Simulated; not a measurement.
# Ni wire along [110], 8 atoms a period: bands by functional and under strain

Wanted: the relaxed geometry and the bands of the Ni wire along [110], 8 atoms a period.

Program: an electronic-structure code. Level of theory: DFT PBE, plane waves, PAW; relaxation of a wire's period, in the first sound run; inputs show where later runs differ. Results are calculated unless marked as measured.

**1. Starting point**

The cell holds 8 atoms: 8 Ni. Cell: a = 10.320 Å, b = 11.778 Å, c = 2.489 Å, α = 90.0°, β = 90.0°, γ = 90.0°. Vacuum lies along a and b. The structure's axis is c.

**2. Relaxation of atoms and period**

Band widths follow the bond lengths, so the wire is relaxed first. The atoms and the third cell vector are free; the box across stays fixed as vacuum. Moments are seeded so that a magnetic state can form if it lies lower. A Fermi-Dirac smearing is set since the result may be a metal. The pressure printed is a third of the stress's trace over the whole box, vacuum included; only the stress along the axis is relaxed.

File input.yaml:

```yaml
crystal:
  lattice:
    - [10.32, 0.0, 0.0]
    - [0.0, 11.778, 0.0]
    - [0.0, 0.0, 2.4890158698]
  atoms:
    - { symbol: Ni, position: [0.329457364, 0.711328896, 0.0], spin: 0.8 }
    - { symbol: Ni, position: [0.329457364, 0.500001347, 0.0], spin: 0.8 }
    - { symbol: Ni, position: [0.670542636, 0.711328896, 0.0], spin: 0.8 }
    - { symbol: Ni, position: [0.670542636, 0.500001347, 0.0], spin: 0.8 }
    - { symbol: Ni, position: [0.5, 0.394337573, 0.5], spin: 0.8 }
    - { symbol: Ni, position: [0.5, 0.605665122, 0.5], spin: 0.8 }
    - { symbol: Ni, position: [0.329457364, 0.288673799, 0.0], spin: 0.8 }
    - { symbol: Ni, position: [0.670542636, 0.288673799, 0.0], spin: 0.8 }
magnetization:
  spin_polarized: true
kpoints:
  mp_grid: { grid: [1, 1, 33] }
scf:
  occupations: { method: fermi_dirac, width: 0.05 }
hamiltonian:
  xc: pbe
relax:
  cell: { fix: [a, b, alpha, beta, gamma] }
  max_steps: 60
```

On the command line:

```console
dft run input.yaml --threads 8 --pin off --max-ram 16384MiB --backend cpu --events-out ev --progress --plain --runs-dir out
```

Numbers of over 12 decimals in the logs are rounded to 6 here.

The program printed:

```text
Engine: dft, aarch64-unknown-linux-gnu
Pseudopotentials: kind: paw
Pseudopotential: Ni, paw, valence charge 18, recommended cutoff 420 eV (normal), Ni.paw
Functional definition: PBE
  parameter kappa = 0.804
  parameter beta = 0.066725
  exchange = pbe_x(kappa = kappa, mu = beta*pi^2/3)
  correlation = pbe_c(beta = beta)
Crystal: 8 atoms, lattice volume = 302.537 Å³
Basis set: ecut = 420 eV, 5893 PW (Γ), exchange–correlation on 144×160×36 points (8 copies of the dense FFT grid, shifted against one another)
Bands: 91, of which v1, the nominal top of the filled ones, is band 72 counted from 1 (71 counted from 0)
Symmetry: 8 space group operations
Space group: Pmmm (ITA 47), of the structure as read, at distance tolerance 6.7e-5 Å
Magnetic group: BNS 47.249 (UNI 347), of the structure as read, at distance tolerance 6.7e-5 Å
k-points: 17 of 33
Non-local potential: Ni, projectors of the file, l = 0: 3, l = 1: 2, l = 2: 3, l = 3: 1
PAW form: soft (Blöchl's): semilocal exchange-correlation on the pseudo side does not see the compensation charge
PAW one-centre angular grid: Ni, 590 points (default); XC on 64 Gauss nodes
Initial density: superposition of atomic densities (neutral atoms: chi_scale 0, normalization atom)
Starting moments: Σ|m| = 6.4 μB on 8 of 8 sites
Initial wavefunctions: pseudopotential atomic-orbital guess
Functional: x = pbe(κ = 0.804, μ = 0.219515), c = pbe(β = 0.066725)
SCF iter   1: F=—  HF=-46700.119102 eV  |F-HF|=—  |Δ(HF+E_count)|=         —  Δρ=3.15e-2 (↑3.15e-2 ↓1.89e-2)  dr2=1.51e1  dr2_m=5.67e-1  M=6.778 μB ∫|m|=7.080 μB  β_m=0.30  ethr=3.10e-3  ⟨swp⟩=7.8  Hψ=13376  notcnv=0  defer=59
Mixer restart at iter 1: flushing history
preconditioner: auto → LDOS  [metal: Δε(μ)=0.003 eV  Ē_g=5.849 eV  σ=0.050 eV  W_gap=0.02  n_scr=50 (ndim 8)  ℏωp=19.1 eV  f_vac=0.544  D(μ)=19.51/eV (n_scr^D=212)]
spin=Collinear: LDOS preconditioning applied to the charge; magnetization (m = ρ↑ − ρ↓) channel mixes plain (no charge-response kernel on spin).
SCF iter   2: F=—  HF=-46702.345730 eV  |F-HF|=—  |Δ(HF+E_count)|=    2.23e0  Δρ=2.23e-2 (↑2.23e-2 ↓1.12e-2)  dr2=3.62e0  dr2_m=3.40e-1  M=6.814 μB ∫|m|=7.210 μB  β_m=0.41  ethr=3.10e-3  ⟨swp⟩=2.8  Hψ=5176  notcnv=0  defer=274
SCF iter   3: F=—  HF=-46706.990573 eV  |F-HF|=—  |Δ(HF+E_count)|=    4.64e0  Δρ=7.67e-3 (↑6.48e-3 ↓7.67e-3)  dr2=1.96e-1  dr2_m=9.33e-2  M=6.786 μB ∫|m|=7.370 μB  β_m=0.47  ethr=2.52e-3  ⟨swp⟩=3.0  Hψ=4912  notcnv=0  defer=273
SCF iter   4: F=—  HF=-46708.209956 eV  |F-HF|=—  |Δ(HF+E_count)|=         —  Δρ=5.15e-3 (↑5.15e-3 ↓5.11e-3)  dr2=2.09e-1  dr2_m=1.05e-2  M=6.524 μB ∫|m|=7.231 μB  β_m=0.47  ethr=1.36e-4  ⟨swp⟩=2.8  Hψ=5160  notcnv=0  defer=281
SCF iter   5: F=—  HF=-46708.743243 eV  |F-HF|=—  |Δ(HF+E_count)|=   5.33e-1  Δρ=3.52e-3 (↑1.26e-3 ↓3.52e-3)  dr2=3.28e-2  dr2_m=1.32e-2  M=6.381 μB ∫|m|=7.157 μB  β_m=0.71  ethr=1.36e-4  ⟨swp⟩=2.2  Hψ=4813  notcnv=0  defer=285
SCF iter   6: F=—  HF=-46708.856524 eV  |F-HF|=—  |Δ(HF+E_count)|=   1.13e-1  Δρ=3.37e-3 (↑8.31e-4 ↓3.37e-3)  dr2=2.95e-2  dr2_m=6.89e-3  M=6.271 μB ∫|m|=7.070 μB  β_m=0.85  ethr=2.28e-5  ⟨swp⟩=2.2  Hψ=4902  notcnv=0  defer=284
SCF iter   7: F=—  HF=-46708.871616 eV  |F-HF|=—  |Δ(HF+E_count)|=   1.51e-2  Δρ=3.24e-3 (↑2.73e-3 ↓3.24e-3)  dr2=6.02e-2  dr2_m=5.45e-4  M=6.274 μB ∫|m|=7.088 μB  β_m=0.69  ethr=2.05e-5  ⟨swp⟩=2.1  Hψ=5891  notcnv=0  defer=284
SCF iter   8: F=—  HF=-46708.862385 eV  |F-HF|=—  |Δ(HF+E_count)|=   9.23e-3  Δρ=1.02e-3 (↑1.02e-3 ↓1.01e-3)  dr2=6.76e-3  dr2_m=8.88e-5  M=6.263 μB ∫|m|=7.067 μB  β_m=0.84  ethr=2.05e-5  ⟨swp⟩=2.1  Hψ=4899  notcnv=0  defer=280
SCF iter   9: F=—  HF=-46708.861488 eV  |F-HF|=—  |Δ(HF+E_count)|=   8.98e-4  Δρ=4.04e-4 (↑2.48e-4 ↓4.04e-4)  dr2=8.59e-4  dr2_m=3.63e-5  M=6.260 μB ∫|m|=7.059 μB  β_m=0.66  ethr=4.70e-6  ⟨swp⟩=2.0  Hψ=4769  notcnv=0  defer=280
SCF iter  10: F=—  HF=-46708.861314 eV  |F-HF|=—  |Δ(HF+E_count)|=   1.74e-4  Δρ=6.76e-5 (↑4.60e-5 ↓6.76e-5)  dr2=2.94e-5  dr2_m=2.07e-6  M=6.259 μB ∫|m|=7.057 μB  β_m=0.64  ethr=5.96e-7  ⟨swp⟩=2.1  Hψ=4509  notcnv=0  defer=280
SCF iter  11: F=—  HF=-46708.861309 eV  |F-HF|=—  |Δ(HF+E_count)|=   5.39e-6  Δρ=1.59e-5 (↑9.87e-6 ↓1.59e-5)  dr2=1.08e-6  dr2_m=2.88e-7  M=6.259 μB ∫|m|=7.057 μB  β_m=0.65  ethr=2.04e-8  ⟨swp⟩=2.0  Hψ=4820  notcnv=0  defer=280
SCF iter  12: F=—  HF=-46708.861309 eV  |F-HF|=—  |Δ(HF+E_count)|=   3.65e-7  Δρ=9.73e-6 (↑6.19e-6 ↓9.73e-6)  dr2=3.84e-7  dr2_m=5.47e-8  M=6.259 μB ∫|m|=7.057 μB  β_m=0.69  ethr=7.51e-10  ⟨swp⟩=2.2  Hψ=4632  notcnv=0  defer=280
SCF iter  13: F=—  HF=-46708.861309 eV  |F-HF|=—  |Δ(HF+E_count)|=   3.12e-7  Δρ=3.53e-6 (↑2.48e-6 ↓3.53e-6)  dr2=3.43e-8  dr2_m=1.50e-8  M=6.260 μB ∫|m|=7.057 μB  β_m=0.75  ethr=2.66e-10  ⟨swp⟩=2.0  Hψ=5147  notcnv=0  defer=280
SCF iter  14: F=-46708.861309 eV  HF=-46708.861309 eV  |F-HF|=4.01e-8  |Δ(HF+E_count)|=   1.61e-8  Δρ=3.33e-6 (↑1.52e-6 ↓3.33e-6)  dr2=4.66e-8  dr2_m=3.55e-9  M=6.260 μB ∫|m|=7.057 μB  ethr=2.38e-11  ⟨swp⟩=2.4  Hψ=10818  notcnv=0
SCF 1 converged in 14 iterations: F = -46708.861309 eV  dr2 = 4.66e-8
  greatest PAW one-centre occupation: 1.002 electrons in one spin orbital (limit 2), on the Ni atom at site 7 (counted from 0), in its partial waves of l = 1
relax step   1: F+E_penalty+E_count = -46708.86130934 eV  Δ(F+E_penalty+E_count) = +0.000e0 eV  max|allowed force component| = 9.401e-1 eV/Å  Δτ_max = 0.0000 Å  P = -3.896 GPa  Ω = 302.537 Å³  fix = [a, b, alpha, beta, gamma]  reactions: a -2.562, b -4.056 GPa  (14 SCF iters, dr2 threshold 1.00e-7 eV, accepted)
Crystal: 8 atoms, lattice volume = 296.582 Å³
Basis set: ecut = 420 eV, 5753 PW (Γ), exchange–correlation on 144×160×36 points (8 copies of the dense FFT grid, shifted against one another)
Initial density: handed on by an earlier stage of this run
Starting moments: Σ|m| = 6.4 μB on 8 of 8 sites; this step starts from the density that it was given
Initial wavefunctions: those handed on with the density
iter 1 solved again at ethr=1.93e-4 eV; its pass at ethr=3.10e-3 eV (dr2=2.78e-1 eV) is discarded
SCF iter   1: F=—  HF=-46709.292962 eV  |F-HF|=—  |Δ(HF+E_count)|=         —  Δρ=6.80e-3 (↑5.87e-3 ↓6.80e-3)  dr2=2.84e-1  dr2_m=4.14e-2  M=6.212 μB ∫|m|=6.959 μB  β_m=0.30  ethr=1.93e-4  ⟨swp⟩=2.6  Hψ=15651  notcnv=0
preconditioner: auto → LDOS  [metal: Δε(μ)=0.001 eV  Ē_g=5.846 eV  σ=0.050 eV  W_gap=0.01  n_scr=50 (ndim 8)  ℏωp=19.3 eV  f_vac=0.584  D(μ)=14.55/eV (n_scr^D=128)]
spin=Collinear: LDOS preconditioning applied to the charge; magnetization (m = ρ↑ − ρ↓) channel mixes plain (no charge-response kernel on spin).
[...]
relax step   7: F+E_penalty+E_count = -46709.49255578 eV  Δ(F+E_penalty+E_count) = -3.100e-4 eV  max|allowed force component| = 1.706e-3 eV/Å  Δτ_max = 0.0159 Å  P = -0.015 GPa  Ω = 289.753 Å³  energy of the carried Pulay correction = +1.470e-3 eV  fix = [a, b, alpha, beta, gamma]  reactions: a +0.006, b -0.044 GPa  (11 SCF iters, dr2 threshold 1.17e-8 eV, accepted)
Basis set: ecut = 420 eV, 5591 PW (Γ), exchange–correlation on 144×160×32 points (8 copies of the dense FFT grid, shifted against one another)
Initial wavefunctions: pseudopotential atomic-orbital guess (no wavefunctions were taken with the density)
iter 1 solved again at ethr=4.12e-6 eV; its pass at ethr=3.10e-3 eV (dr2=5.93e-3 eV) is discarded
SCF iter   1: F=—  HF=-46709.490080 eV  |F-HF|=—  |Δ(HF+E_count)|=         —  Δρ=1.38e-4 (↑5.29e-5 ↓1.38e-4)  dr2=6.76e-5  dr2_m=5.86e-6  M=6.105 μB ∫|m|=6.847 μB  β_m=0.65  ethr=4.12e-6  ⟨swp⟩=3.4  Hψ=20923  notcnv=0
eigensolver tolerance schedule: the retry pair's looser diagonalisation over-reported the residual by 86.71 of it (diagonalisation noise at 0.13 of the residual, at the tolerance the schedule requests for it); recorded, not acted on — ethr = c·dr2/N_el stays at c = 1.0e-1
preconditioner: auto → LDOS  [metal: Δε(μ)=0.005 eV  Ē_g=6.058 eV  σ=0.050 eV  W_gap=0.03  n_scr=20 (ndim 8)  ℏωp=19.5 eV  f_vac=0.589  D(μ)=14.29/eV (n_scr^D=128)]
spin=Collinear: LDOS preconditioning applied to the charge; magnetization (m = ρ↑ − ρ↓) channel mixes plain (no charge-response kernel on spin).
SCF iter   2: F=—  HF=-46709.490092 eV  |F-HF|=—  |Δ(HF+E_count)|=   1.23e-5  Δρ=4.33e-5 (↑4.33e-5 ↓4.32e-5)  dr2=2.93e-5  dr2_m=5.65e-8  M=6.103 μB ∫|m|=6.846 μB  β_m=0.57  ethr=4.70e-8  ⟨swp⟩=2.1  Hψ=4805  notcnv=0
SCF iter   3: F=—  HF=-46709.490091 eV  |F-HF|=—  |Δ(HF+E_count)|=   1.21e-6  Δρ=2.67e-5 (↑2.33e-5 ↓2.67e-5)  dr2=1.76e-6  dr2_m=1.05e-6  M=6.102 μB ∫|m|=6.844 μB  β_m=0.66  ethr=2.03e-8  ⟨swp⟩=1.0  Hψ=3095  notcnv=0
SCF iter   4: F=—  HF=-46709.490095 eV  |F-HF|=—  |Δ(HF+E_count)|=   3.87e-6  Δρ=2.10e-5 (↑2.10e-5 ↓1.12e-5)  dr2=2.92e-6  dr2_m=2.35e-7  M=6.102 μB ∫|m|=6.844 μB  β_m=0.61  ethr=1.22e-9  ⟨swp⟩=2.3  Hψ=5556  notcnv=0
SCF iter   5: F=—  HF=-46709.490095 eV  |F-HF|=—  |Δ(HF+E_count)|=   1.94e-7  Δρ=5.55e-6 (↑5.55e-6 ↓4.68e-6)  dr2=1.56e-7  dr2_m=4.76e-8  M=6.101 μB ∫|m|=6.844 μB  β_m=0.62  ethr=1.22e-9  ⟨swp⟩=2.2  Hψ=4439  notcnv=0
SCF iter   6: F=—  HF=-46709.490095 eV  |F-HF|=—  |Δ(HF+E_count)|=   8.60e-9  Δρ=2.04e-6 (↑1.09e-6 ↓2.04e-6)  dr2=9.85e-9  dr2_m=3.24e-9  M=6.101 μB ∫|m|=6.843 μB  β_m=0.67  ethr=1.08e-10  ⟨swp⟩=2.1  Hψ=4512  notcnv=0
SCF iter   7: F=—  HF=-46709.490095 eV  |F-HF|=—  |Δ(HF+E_count)|=   8.95e-9  Δρ=1.15e-6 (↑1.14e-6 ↓1.15e-6)  dr2=1.18e-8  dr2_m=3.05e-10  M=6.101 μB ∫|m|=6.843 μB  β_m=0.55  ethr=6.84e-12  ⟨swp⟩=2.8  Hψ=5772  notcnv=0
SCF iter   8: F=—  HF=-46709.490095 eV  |F-HF|=—  |Δ(HF+E_count)|=  9.02e-10  Δρ=5.45e-7 (↑4.22e-7 ↓5.45e-7)  dr2=1.58e-9  dr2_m=1.66e-10  M=6.101 μB ∫|m|=6.843 μB  β_m=0.52  ethr=6.84e-12  ⟨swp⟩=2.0  Hψ=4989  notcnv=0
SCF iter   9: F=—  HF=-46709.490095 eV  |F-HF|=—  |Δ(HF+E_count)|=   2.44e-8  Δρ=2.21e-7 (↑1.71e-7 ↓2.21e-7)  dr2=1.34e-10  dr2_m=4.68e-11  M=6.101 μB ∫|m|=6.843 μB  β_m=0.54  ethr=1.10e-12  ⟨swp⟩=2.3  Hψ=4468  notcnv=0
SCF iter  10: F=—  HF=-46709.490095 eV  |F-HF|=—  |Δ(HF+E_count)|=  1.09e-10  Δρ=1.16e-7 (↑7.60e-8 ↓1.16e-7)  dr2=2.23e-11  dr2_m=1.78e-11  M=6.101 μB ∫|m|=6.843 μB  β_m=0.63  ethr=1.00e-12  ⟨swp⟩=1.3  Hψ=3139  notcnv=0
SCF iter  11: F=-46709.490095 eV  HF=-46709.490095 eV  |F-HF|=5.82e-11  |Δ(HF+E_count)|=  3.64e-11  Δρ=9.91e-8 (↑2.36e-8 ↓9.91e-8)  dr2=2.78e-11  dr2_m=6.52e-12  M=6.101 μB ∫|m|=6.843 μB  ethr=1.00e-12  ⟨swp⟩=3.1  Hψ=10634  notcnv=0
SCF 8 converged in 11 iterations: F = -46709.490095 eV  dr2 = 2.78e-11
relax step   8: F+E_penalty+E_count = -46709.49009493 eV  Δ(F+E_penalty+E_count) = +2.461e-3 eV  max|allowed force component| = 1.880e-3 eV/Å  Δτ_max = 0.0000 Å  P = -0.003 GPa  Ω = 289.753 Å³  fix = [a, b, alpha, beta, gamma]  reactions: a +0.013, b -0.037 GPa  stress off target by 1.45e-2 GPa on what of the cell is left free  SCF on the basis re-selected at this cell (its energy is not comparable with the rows above)  (11 SCF iters)
basis re-selected at this cell: Δ(F+E_penalty+E_count) = +2.461e-3 eV, ΔP = +0.012 GPa vs the last step (what re-selecting the basis moved, of the pressure what is left beyond the Pulay correction that the steps carried, after the strain that the cell walked since its last selection, with what the two solves' SCF thresholds leave and, on support functions, any second-order correction that the steps lacked; it is no measure of the basis error at this ecutwfc). The dense FFT grid was sized anew with the basis: this SCF ran on 72×80×16 points, the steps before it on 72×80×18, so part of this shift can come from that change (see relax.cell in the input reference). [rest of the remark cut]
SCF converged after 11 iterations
Magnetization: 6.1009 μB (75.0505 up, 68.9495 down)
Absolute magnetization: 6.8487 μB (∫|ρ↑−ρ↓|, with the PAW one-centre terms)
Spin contamination: 0.0850 ħ² per cell (⟨S²⟩ above its minimum at these occupations)
Per-site moments (μB) at R_I (Å): [(0.818230, 0.946735), (0.821857, 0.946735), (0.818230, 0.946735), (0.821857, 0.946735), (0.703773, 0.983332), (0.703773, 0.983332), (0.818230, 0.946735), (0.818230, 0.946735)]
Free energy (F): -46709.490095 eV
Harris-Foulkes:  -46709.490095 eV  (|F-HF|=5.82e-11)
Internal energy: -46709.372656 eV  (E = F + TS)
E sigma→0 (E₀):  -46709.431375 eV
Entropy (-TS):   -0.117439 eV (-14.680 meV/atom)
Fermi energy:    2.464495 eV
--- Per-component energies (eV) ---
  E_band       = -4491.918509
  E_kinetic    = 2255.152627
  E_local      = -99685.106469  (includes V_loc(G=0)·N_el)
  E_nonlocal   = 5115.735374
  E_hartree    = 46463.548411
  E_xc         = -665.850457
  E_vxc        = -857.280466  (∫ρ·V_xc dr)
  E_paw        = -13062.869245  (= ΣΔE_a)
  E_vpaw       = -4247.520002  (= ΣTr[D̂ρ^β])
  E_aug_tail   = 0.004595  (compensation charges beyond the density's cutoff)
  E_ewald      = 12870.012509
  E_smearing   = -0.117439  (= −TS)
  E_closure    = -0.000000  (closes the sum)
  Σ components = -46709.490095   (vs F -46709.490095, Δ=0.00e0)
--- Forces (eV/Å), atoms counted from 1 ---
  atom   1  Ni    -0.00133246    -0.00102589     0.00000000
  atom   2  Ni    -0.00187961     0.00000000     0.00000000
  atom   3  Ni     0.00133246    -0.00102589     0.00000000
  atom   4  Ni     0.00187961     0.00000000     0.00000000
  atom   5  Ni     0.00000000    -0.00041236     0.00000000
  atom   6  Ni     0.00000000     0.00041236     0.00000000
  atom   7  Ni    -0.00133246     0.00102589     0.00000000
  atom   8  Ni     0.00133246     0.00102589     0.00000000
  max |Σ_I F_I| component: 2.17e-19 eV/Å
--- Stress (GPa, compression-positive) ---
        0.012711       0.000000       0.000000
        0.000000      -0.036802       0.000000
        0.000000       0.000000       0.014506
  P = ⅓ Tr σ = -0.0032 GPa (-0.032 kbar)
--- Relaxed structure (7 steps of the walk, 7 accepted, 1 SCFs on fresh bases) ---
  F+E_penalty+E_count = -46709.49009493 eV   max|allowed force component| = 1.880e-3 eV/Å   (the final SCF, on the basis selected at the relaxed cell)
  cell:  # Å, volume = 289.7526 Å³
    - [10.32, 0.0, 0.0]
    - [0.0, 11.778, 0.0]
    - [0.0, 0.0, 2.383834]
  atoms:
    - { symbol: Ni, position: [0.317123, 0.693639, 0.0] }
    - { symbol: Ni, position: [0.342024, 0.5, 0.0] }
    - { symbol: Ni, position: [0.682877, 0.693639, 0.0] }
    - { symbol: Ni, position: [0.657976, 0.5, 0.0] }
    - { symbol: Ni, position: [0.5, 0.381431, 0.5] }
    - { symbol: Ni, position: [0.5, 0.618569, 0.5] }
    - { symbol: Ni, position: [0.317123, 0.306361, 0.0] }
    - { symbol: Ni, position: [0.682877, 0.306361, 0.0] }
```

The job ended after 74 s (8 threads of Arm Neoverse V2, shared host; peak memory 1.7 GiB; 9.4 min of CPU time).

Relaxation path:

```csv
step,energy less that of the first step (eV),largest force component (eV/Å),pressure (GPa),volume (Å³)
1,0.0000,0.9401,-3.90,302.54
2,-0.4182,0.5569,-2.02,296.58
3,-0.5809,0.2259,1.04,288.16
4,-0.6150,0.1842,0.36,288.82
5,-0.6299,0.0288,-0.08,289.90
6,-0.6309,0.0137,-0.07,289.81
7,-0.6312,0.0017,-0.02,289.75
8*,-0.6288,0.0019,0.00,289.75
```

Relaxation steps marked * repeat the geometry before them on a plane-wave basis chosen anew for their cell, so energy and pressure can jump there.

The run keeps the 8 symmetry operations that it works with, so distortions that break them were not tested.

```csv
cell as run,before,after,change
c (Å),2.489,2.384,-4.2 %
```

The atoms that moved most (Å, along periodic axes as changes of fractional coordinates times the final cell, across vacuum about the mean position):

```csv
atom,dx,dy,dz,length
Ni1,-0.127,-0.208,0.000,0.244
Ni3,0.127,-0.208,0.000,0.244
Ni7,-0.127,0.208,0.000,0.244
Ni8,0.127,0.208,0.000,0.244
Ni5,0.000,-0.152,0.000,0.152
Ni6,0.000,0.152,0.000,0.152
Ni2,0.130,0.000,0.000,0.130
Ni4,-0.130,0.000,0.000,0.130
```

Numbers from this step:

```
energy at zero smearing    : -46709.4314 eV
total moment               : 6.101 μB
absolute moment            : 6.849 μB
cell length along the wire : 2.384 Å
```

Site moment by atom:

```csv
atom,site moment (μB)
Ni1,0.818
Ni2,0.822
Ni3,0.818
Ni4,0.822
Ni5,0.704
Ni6,0.704
Ni7,0.818
Ni8,0.818
```

The cell's length comes to 2.384 Å with an absolute moment of 6.85 μB a cell.

[end of part 1 of 3]

[Logs are printed without paths, hosts, clocks, repeated set-up lines and the standing remarks that a program may print on its own settings, such as how far it seeks lower states.]

[Hosts, paths, dates, database ids (printed as entryN), source tags and the programs' standing remarks are cut or masked in the printed files.]
